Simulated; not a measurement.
Entries from a set of simulations; values are calculated unless marked as measured.

```
! title: Electron–phonon scattering in SrAgB in the AlB2 type
! method: DFT PBE, scalar-relativistic, plane waves, PAW
! program: unnamed code
! settings of one run: cutoff 420 eV, 9×9×6 k-mesh, Methfessel-Paxton occupations, smearing width 0.2 eV, 12×12×12 scattering mesh, 3×3×2 q-mesh
! cost: 9 runs, 32 min in all on 4 threads of Arm Neoverse V1, shared host (the runs of this entry)
! notes: The structure was built from a prototype and need not be the compound’s stable phase. The program’s warnings: phonon interpolation lacks quadrupole term. The resistivity is not converged: the component that moves most changes by 18 % between the two finest meshes at 300 K. The structure is a hand-built model. At 800 K the mean free path from ρℓ/ρ falls to about 0.48 nm in the direction where it is shortest, a few atomic spacings, where real metals begin to saturate below the Boltzmann values. In the run quoted no mode is imaginary at the wavevectors of the 3×3×2 mesh; wavevectors off that mesh are interpolated. [rest of the remark cut]
! run: PBE, q 3×3×2, k 9×9×6, scattering 12×12×12
! coupling constant λ: 1.05
! log mean phonon energy ħω_log: 15.2 meV
! states at the Fermi level: 1.36 states/eV/spin/cell
! resistivity at 300 K: 38.0, 38.0, 122 μΩ cm (xx, yy, zz)
! Drude plasma energy: 6.04, 6.04, 3.07 eV (xx, yy, zz)
! resistivity times mean free path: 8.83, 8.83, 15.7 × 10⁻¹⁶ Ω m² (xx, yy, zz)
! Hall coefficient at 300 K: 21, 21, 17 (field along x, y, z) × 10⁻¹¹ m³/C
! change between its two finest scattering meshes: λ 22 %, resistivity at 300 K 18 %
! time of that run: 12 min
CELL_PARAMETERS angstrom
4.01884 0.00000 0.00000
-2.00942 3.48042 0.00000
0.00000 0.00000 4.51027
ATOMIC_POSITIONS crystal
Sr 0.00000 0.00000 0.00000
B 0.33333 0.66667 0.50000
Ag 0.66667 0.33333 0.50000
```

[Logs are printed without paths, hosts, clocks, repeated set-up lines and the standing remarks that a program may print on its own settings, such as how far it seeks lower states.]

[Hosts, paths, dates, database ids (printed as entryN), source tags and the programs' standing remarks are cut or masked in the printed files.]
